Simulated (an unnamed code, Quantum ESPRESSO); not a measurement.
# puckered GeSe, 1 layer: the energy at a withheld member of a series

Method. Quantum ESPRESSO 7.5, PBE, GBRV ultrasoft. Cell and atoms are first relaxed; each strained cell is then held, the other axis too, and the atoms relax in it. A periodic run with 15 Å of vacuum in the starting cell gives the vacuum levels, and bands follow along a path. The series steps strain along the second axis. Energies count from the lowest.

```tsv
strain along the second axis	energy (eV)
-4 %	0.0449
-3 %	0.0248
-2 %	0.0109
-1 %	0.0028
0 %	0.0000
1 %	0.0022
3 %	0.0204
4 %	0.0357
```

**Question.** What is the energy at 2 %?

By hand: The rows at 1 % and 3 % give a slope of (0.0204 − (0.0022))/(3 − (1)) = 0.0091, so a straight line gives 0.0113 eV. A parabola through these and the row at 0 % gives 0.0090 eV.

**Check.** 0.0092 eV. The line misses by +0.0021 and the parabola by −0.0002 eV. The parabola does better.

Caveats: Semilocal gaps are too small; the 1×1 cell can't ripple over many cells under compression as a free sheet would. No spin-orbit coupling.

Wall times in the study that this comes from, which may hold more runs than are used here (PBE, GeSe, 4 atoms), all on 4 MPI ranks of Arm Neoverse N1, shared host:

| program | run | k-mesh | cutoff | runs | wall time |
| --- | --- | --- | --- | --- | --- |
| Quantum ESPRESSO's pw.x | relaxation of atoms | 8×8×1 | 50 Ry | 9 | 86 s to 14 min each |
| Quantum ESPRESSO's pw.x | SCF | 8×8×1 | 40 Ry | 9 | 56 to 63 s each |
| Quantum ESPRESSO's pp.x | post-processing | – | – | 9 | 1.4 to 1.5 s each |
| Quantum ESPRESSO's pw.x | bands at fixed density | – | 40 Ry | 9 | 97 s to 1.7 min each |

Each time is that of one step. Some steps read the files of earlier runs, which need not all be listed here.

[Logs are printed without paths, hosts, clocks, repeated set-up lines and the standing remarks that a program may print on its own settings, such as how far it seeks lower states.]
